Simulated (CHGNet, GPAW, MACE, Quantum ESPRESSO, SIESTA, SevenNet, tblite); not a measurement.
# AlN/GaN superlattice along [0001] (64 atoms): other programs against plane waves

Aim: forces, pressure and gap of AlN/GaN superlattice along [0001] (64 atoms) at one geometry, from other programs and methods, against plane-wave PBE.

Results are calculated, not measured.

## (1) The structure

The cell holds 64 atoms (24 Al, 32 N and 8 Ga), with edges of 6.38, 6.38 and 19.95 Å. Recipe: wurtzite lattice with in-plane constant 3.189 Å; 3 periods of AlN and 1 of GaN along [0001], 2 x 2 in-plane cells; the two parts stretched along z by 0.9492 and 1.0; every coordinate displaced by a Gaussian of 0.02 Å. Then every atom was moved at random, 0.02 Å r.m.s. a Cartesian component. The density is 3.91 g/cm³.

## (2) The reference input

Quantum ESPRESSO 7.5: Kohn-Sham DFT, PBE, SSSP efficiency 1.3.0 pseudopotentials, plane waves. Its input, pw.in:

```
&control
  calculation = 'scf'
  pseudo_dir = './pseudo'
  outdir = './tmp'
  disk_io = 'none'
  tprnfor = .true.
  tstress = .true.
/
&system
  ibrav = 0
  nat = 64
  ntyp = 3
  ecutwfc = 60
  ecutrho = 480
  nosym = .true.
  occupations = 'smearing'
  smearing = 'fd'
  degauss = 0.003675
/
&electrons
  conv_thr = 3.2e-07
  electron_maxstep = 100
  mixing_beta = 0.2
  mixing_mode = 'local-TF'
  diagonalization = 'david'
/
ATOMIC_SPECIES
Al 26.982 Al.upf
N 14.007 N.upf
Ga 69.723 Ga.upf
CELL_PARAMETERS angstrom
6.37800 0.00000 0.00000
-3.18900 5.52351 0.00000
0.00000 0.00000 19.94981
ATOMIC_POSITIONS crystal
Al 0.99871 0.00201 0.00054
N 0.16398 0.33772 0.03082
Al 0.16888 0.33161 0.12295
N 0.99743 0.99625 0.15316
[... 58 atom lines left out ...]
Ga 0.66407 0.83467 0.87180
N 0.51247 0.51335 0.90079
K_POINTS gamma
```

```console
$ OMP_NUM_THREADS=1 mpirun -np 4 pw.x -in pw.in > output.txt
```

It took 8.1 min on 4 MPI ranks of Arm Neoverse V1, shared host; peak memory 2.4 GiB; 32 min of CPU time.

It converged with an r.m.s. force component of 0.94 eV/Å and a pressure of 1.3 GPa.

Its highest filled and lowest empty levels lie 2.54 eV apart on its k-points.

## (3) What was run beside it

- CHGNet: machine-learned potential, published weights.
- GPAW 26.7.0: PAW with atomic orbitals (LCAO), plane waves or a real-space grid of spacing h.
- MACE: machine-learned potential, published weights.
- Quantum ESPRESSO 7.5: plane waves; labels (QE) give functional, pseudopotential set and cutoffs of waves/density.
- SIESTA 5.4.2: numerical atomic orbitals, whose automatically made sets are far from complete, with PseudoDojo norm-conserving potentials that we converted to its format (checked against plane waves on the same files for H, C, O, Si, Ge and Ca alone); labels give functional, basis size, energy shift and mesh cutoff.
- SevenNet: machine-learned potential, published weights.
- tblite 0.8.0: extended tight binding, driven from Python.

All use the same cell and atoms, and the electronic-structure runs the same k-mesh.

## (4) Side by side

Differences are against the reference: forces as r.m.s. over components, share as that over the reference's r.m.s. force, slope as the fitted ratio of a run's forces to the reference's.

```csv
run,"Δ force, r.m.s. (meV/Å)",share (%),slope,Δ pressure (GPa),Δ gap (eV),cores,CPU time,memory (GiB)
reference,-,-,-,-,-,4,32 min,2.4
CHGNet 0.3.0 potential,317,33.8,0.691,-2.14,-,1,-,-
"GPAW PBE, LCAO dzp, h 0.18 Å",267,28.5,1.219,-,-0.0214,1,-,-
"GPAW PBE, LCAO dzp, h 0.22 Å (coarse)",396,42.2,1.306,-,0.0176,1,-,-
"GPAW PBE, LCAO sz(dzp), h 0.18 Å (coarse)",326,34.7,1.280,-,-0.168,1,-,-
"GPAW PBE, LCAO szp(dzp), h 0.18 Å (coarse)",298,31.7,1.249,-,0.271,1,-,-
"GPAW PBE, grid h 0.18 Å",197,21.0,1.155,-,0.08,2,-,-
MACE MP-0b3 medium potential,241,25.7,0.797,-1.78,-,1,-,-
"QE PBE, gbrv-1.5, 40/200 Ry",13.5,1.44,0.987,0.266,-9.0e-4,2,12 min,0.73
"SIESTA PBE, DZP, shift 0.01 Ry, mesh 500 Ry",43.4,4.62,1.038,1.60,0.0746,2,-,-
"SIESTA PBE, SZ, shift 0.01 Ry, mesh 500 Ry (coarse)",223,23.8,1.125,15.8,-0.175,1,-,-
SevenNet l3i5 potential,158,16.9,0.928,-1.37,-,1,-,-
tblite GFN1-xTB,527,56.2,0.578,27.2,-,1,-,-
```

Rows marked coarse were listed beforehand as settings not expected to be converged; some can still land near the reference.

Runs without a result: QE PBE, sssp-1.3.0-efficiency, 60/480 Ry (cut off at its time limit); QE PBE, sssp-1.3.0-efficiency, 60/480 Ry, paro (cut off at its time limit).

CPU time is summed over cores on shared hosts, of unlike kinds, so it is rough.

## (5) What came out

Forces lie from 1.4 % (QE PBE, gbrv-1.5, 40/200 Ry) to 56 % (tblite GFN1-xTB) of the reference's r.m.s. force of 0.94 eV/Å away from it. Other PBE runs on plane waves or a grid: GPAW PBE, grid h 0.18 Å 21 % and QE PBE, gbrv-1.5, 40/200 Ry 1.4 % of the r.m.s. force; the reference has errors of its own, so differences under a few per cent don't tell which side is nearer the exact PBE result. GPAW PBE, grid h 0.18 Å stands apart from the other plane-wave or grid runs, so its own grid or potentials are the likelier cause. The PBE runs in local orbitals, coarse settings apart, differ by 4.6 % (SIESTA PBE, DZP, shift 0.01 Ry, mesh 500 Ry) to 28 % (GPAW PBE, LCAO dzp, h 0.18 Å); basis, grid and potentials can all enter.

Tight binding differs by 56 % (tblite GFN1-xTB); it is another model, with fitted parameters of its own, and the xTB methods hold dispersion. Machine-learned potentials differ by 17 % (SevenNet l3i5 potential) to 34 % (CHGNet 0.3.0 potential); they were trained on other programs' data. Among those trained on PBE data the slope goes as low as 0.69, which softening far from their training structures can give, though the reference's k-sampling is untested too. Runs with settings chosen to be coarse differ by 24 % (SIESTA PBE, SZ, shift 0.01 Ry, mesh 500 Ry) to 42 % (GPAW PBE, LCAO dzp, h 0.22 Å), their programs' other errors included. GPAW PBE, LCAO dzp, h 0.22 Å stiffens the forces by a factor of 1.31 while following their directions (correlation 0.976); the slopes of the 5 GPAW runs lie between 1.15 and 1.31. From GPAW PBE, LCAO dzp, h 0.22 Å to the finer GPAW PBE, LCAO dzp, h 0.18 Å the share falls from 42 to 28 %. Pressures at PBE, coarse settings apart, lie +0.27 to +1.60 GPa from the reference's. Gaps at PBE, coarse settings apart, lie -0.02 to +0.08 eV from the reference's, on k-points that hold the band edges only if these fold onto them. A pressure off by over 25 GPa (tblite GFN1-xTB) is no usable stress for this cell.

**Limits.** Periodic xTB results under one method name differ between programs and library versions. The potentials hold different valence shells: 336 electrons in the reference, 256 in GPAW and 384 in Quantum ESPRESSO with GBRV; this bears on differences. GPAW's setups keep the filled d shell of Ga in the core. The reference's pressure holds the uncorrected Pulay stress of its 60 Ry basis, so small pressure differences may be the reference's own error. GPAW's Ga setup keeps the 3d shell in the core. Machine-learned potentials mimic data converged in k, so the reference's own k-point error enters their differences. The cell is under 6 Å thick along two periodic directions, so every atom has periodic images of itself close by, which move with it. The host structure and its lattice constant were typed by rule, without a check against the phase diagram. The electronic-structure runs sample only Γ, in a cell whose shortest periodic width is 6 Å. The reference's 60/480 Ry lie under the cutoffs that SSSP recommends for Ga (70/560 Ry). Spin–orbit coupling is left out. Where levels are smeared, the DFT runs use Fermi–Dirac occupations at 580 K (0.05 eV), and energies are free energies. The atoms were displaced at random, and shares hang on the size of the forces that this gives. The reference's cutoffs and mesh weren't converged further here.

[Logs are printed without paths, hosts, clocks, repeated set-up lines and the standing remarks that a program may print on its own settings, such as how far it seeks lower states.]

[Hosts, paths, dates, database ids (printed as entryN), source tags and the programs' standing remarks are cut or masked in the printed files.]

[Cells were taken only where this reference lay near another plane-wave run.]
